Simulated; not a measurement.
# Band gap of MoTe2/MoTe2/MoTe2 (multilayer of trigonal-prismatic sheets) from density functionals to GW, part 2 of 2

Wanted: a ladder of band gaps for MoTe2/MoTe2/MoTe2 (multilayer of trigonal-prismatic sheets), from density functionals to G0W0.

Density functionals, hybrids and G0W0, plane waves, PAW. Known limits of the many-body steps: finite bands, screening cutoff and k mesh; no spin-orbit coupling in G0W0; screening cutoff under 40 eV in some runs.

So far. Step 3 (PBEsol+SOC on the 6×6×1 mesh): Over mesh and listed points the gap is 0.547 eV, from k = Γ to k = (0.200, 0.200, 0.000). The least direct gap found is 1.017 eV, at k = (0.333, 0.333, 0.000). PBEsol+SOC against PBEsol: 0.547 − 0.530 = +0.017 eV. Mesh, set of files and cutoff are the same, but the valence top lies at another k point, so this need not be the shift of one pair of states.

**5. G0W0@PBEsol, 9×9×1 mesh, 777 empty bands, screening to 70 eV**

G0W0 replaces the xc potential by a self-energy built once from the orbitals of the start. Levels are corrected in the window of bands that the input names, at points of the mesh.

This step: G0W0 on PBEsol, plane waves, PAW.

File input.yaml:

```yaml
crystal:
  lattice:
    - [3.4374752561, 0.0, 0.0]
    - [-1.7187376281, 2.9769408967, 0.0]
    - [0.0, 0.0, 57.1]
  atoms:
    - { symbol: Mo, position: [0.3333333333, 0.6666666667, 0.3832689215] }
    - { symbol: Te, position: [0.6666666667, 0.3333333333, 0.4151172609] }
    - { symbol: Te, position: [0.6666666667, 0.3333333333, 0.3514869181] }
    - { symbol: Mo, position: [0.6666666667, 0.3333333333, 0.5] }
    - { symbol: Te, position: [0.3333333333, 0.6666666667, 0.5317733712] }
    - { symbol: Te, position: [0.3333333333, 0.6666666667, 0.4682266288] }
    - { symbol: Mo, position: [0.3333333333, 0.6666666667, 0.6167310785] }
    - { symbol: Te, position: [0.6666666667, 0.3333333333, 0.6485130819] }
    - { symbol: Te, position: [0.6666666667, 0.3333333333, 0.5848827391] }
  periodic: [true, true, false]
kpoints:
  mp_grid: { grid: [9, 9, 1] }
hamiltonian:
  xc: pbesol
scf:
  occupations: { method: fixed }
  convergence: { dr2_threshold: 1.0e-10 }
gw:
  n_empty_bands: 777
  ecut_chi: 70.0
  qp_bands: [v3, c3]
  qp_kpoints: band_edges
  screening: { model: contour_deformation }
```

Command:

```console
> dft run input.yaml --threads 3 --pin off --max-ram 92160MiB --backend cuda --events-out ev --progress --plain --runs-dir out --devices 1 --max-vram 13GiB
```

Numbers of over 12 decimals in the logs are rounded to 6 here.

The program printed:

```text
GPUs: using 1 of 1 available (devices: 1).
[...]
GPU FFT provider: cuFFT
GPU libraries: cuBLAS 13.8.2, cuFFT 12.4.0, cuSOLVER 12.3.4
Crystal: 9 atoms, lattice volume = 584.313 Å³
Basis set: ecut = 420 eV, 11351 PW (Γ)
Bands: 83, of which v1, the nominal top of the filled ones, is band 69 counted from 1 (68 counted from 0)
Symmetry: 12 space group operations
[...]
k-points: 12 of 81 (time reversal used)
[...]
9    72     -3.1699   -13.6838    -3.7209   -17.9556  0.7227    -2.6083    -2.6191  root *
[...]
11    69     -4.7826   -18.2280     0.2430   -18.2694  0.7177    -4.4995    -4.4982  root
    11    70     -3.6881   -12.8764    -3.4007   -16.7842  0.7434    -3.1750    -3.1810  root
    11    71     -3.5549   -15.4348    -3.8059   -19.8781  0.7148    -2.9049    -2.9177  root
    11    72     -3.5523   -15.3841    -3.8284   -19.8574  0.7085    -2.8936    -2.9074  root
[key lines of the parts left out:]
SCF converged after 15 iterations
Free energy (F): -56103.854202 eV
Fermi energy:    -4.579284 eV
```

Wall time 4.6 min (1 × NVIDIA H100 80GB HBM3 (shared by 6 runs) with 3 threads of AMD EPYC 7R13 (Zen 3), shared host); peak memory 4.9 GiB.

Numbers from this step:

- bands summed: 846
- plane waves in the screening matrix: 803
- G0W0 gap over the corrected points: 0.9444 eV
- k of the valence top: 0, 0, 0
- k of the conduction bottom: 0.2222, 0.2222, 0
- starting gap on the mesh: 0.6415 eV
- Z at the valence top: 0.7343
- Z at the conduction bottom: 0.7321
- least direct G0W0 gap over the corrected points: 1.317 eV

Over 11 of 12 irreducible mesh points the G0W0 gap is 0.944 eV, from k = Γ to k = (0.222, 0.222, 0.000). The PBEsol gap of this run on the mesh is 0.641 eV. The two states that bound the G0W0 gap lie that far apart at the start, so the correction of the gap is 0.944 − 0.641 = +0.303 eV. The program's warnings for this run: eigensolver not converged.

**6. Gap and time by level**

Each gap is the least one over the points named; times are wall times on shared hosts, not benchmarks. A G0W0 time includes the run's own self-consistent start. Runs with listed points see these and the mesh alone, so an edge that moves elsewhere is missed. Rows marked * are further runs, not shown as steps, whose inputs differ from the G0W0 step on the same start in the columns given; solver thresholds can differ too.

```
       level   mesh       files, cutoff  bands summed, screening                            points  gap (eV)            valence top      conduction bottom  least direct gap (eV)     time
      PBEsol  6×6×1  soft_2 PAW, 420 eV                        -                     mesh and path     0.530  (0.033, 0.033, 0.000)  (0.200, 0.200, 0.000)                  1.092    8.1 s
  PBEsol+SOC  6×6×1  soft_2 PAW, 420 eV                        -            mesh and listed points     0.547                      Γ  (0.200, 0.200, 0.000)                  1.017     13 s
       HSE06  6×6×1  soft_2 PAW, 420 eV                        -            mesh and listed points     0.931                      Γ  (0.200, 0.200, 0.000)                  1.517     97 s
G0W0@PBEsol*  9×9×1  soft_2 PAW, 420 eV               379, 38 eV  11 of 12 irreducible mesh points     0.877                      Γ  (0.222, 0.222, 0.000)                  1.269  1.7 min
 G0W0@PBEsol  9×9×1  soft_2 PAW, 420 eV               846, 70 eV  11 of 12 irreducible mesh points     0.944                      Γ  (0.222, 0.222, 0.000)                  1.317  4.6 min
```

**7. Summary of results**

```yaml
pbesol_over_mesh_and_path: 0.530 eV
pbesol_soc_over_mesh_and_listed_points: 0.547 eV
hse06_over_mesh_and_listed_points: 0.931 eV
g0w0_pbesol_846_bands_9x9x1_over_11_of_12_irreducible_mesh_points: 0.944 eV
known_limits: finite bands, screening cutoff and k mesh; no spin-orbit coupling in G0W0; screening cutoff under 40 eV in some runs
```

**Reading.** The rows run from 0.530 eV (PBEsol) to 0.944 eV (G0W0@PBEsol (846 bands, 9×9×1)). They differ in mesh, bands and screening cutoff of G0W0 and the points over which the gap was sought as well as in level, so only pairs that share these are like for like. G0W0@PBEsol (846 bands, 9×9×1) moves the gap of its own start on the mesh by 0.944 − 0.641 = +0.303 eV, between the same two levels. Over mesh and path, PBEsol puts the valence top at k = (0.033, 0.033, 0.000) and conduction bottom at k = (0.200, 0.200, 0.000), where no G0W0 correction was computed. The G0W0 gap over the whole zone is therefore not known from this run; at its settings it can only be equal to or under the 0.944 eV found, and no correction is carried over from another point. For the start itself the gap is 0.530 eV over mesh and path and 0.641 eV on the mesh of the G0W0 run, in runs that differ in mesh (6×6×1 and 9×9×1). What spin-orbit coupling does to the G0W0 levels was not computed, so no sum with the G0W0 gap is formed. For G0W0@PBEsol: from 379 bands and 38 eV to 846 bands and 70 eV the gap moves by 0.944 − 0.877 = +0.067 eV; bands and screening cutoff rise together, so their parts are not told apart. Two runs can't test a law of convergence, so the limit is not known. For G0W0@PBEsol (846 bands, 9×9×1): the program's warnings for this run: eigensolver not converged. The G0W0 runs are scalar-relativistic. No pair of G0W0 runs that differ in the mesh alone is shown (9×9×1 is a supercell whose nearest images lie 31 Å apart), so the error from the mesh is not known here. G0W0 is shown with one set of atomic data (soft_2 PAW), so the error from the files is not known here. A screening cutoff under 40 eV is crude: G0W0@PBEsol with 379 bands at 38 eV. Failed or unusable runs of this series, left out of the table: G0W0@HSE06 (9×9×1 mesh, soft_2 PAW files, 420 eV, 361 empty bands) reached its time limit after 15 min.

[Paths, hosts, dates, memory and timing lines, banners, echoed tables and standing remarks are left out of the program output.]

[Logs are printed without paths, hosts, clocks, repeated set-up lines and the standing remarks that a program may print on its own settings, such as how far it seeks lower states.]

[Runs of the session that timed out or met a known fault of the program may be left out.]

[Cells called generated may have been cut or substituted from an entry of the Crystallography Open Database or the Materials Project.]

[Hosts, paths, dates, database ids (printed as entryN), source tags and the programs' standing remarks are cut or masked in the printed files.]
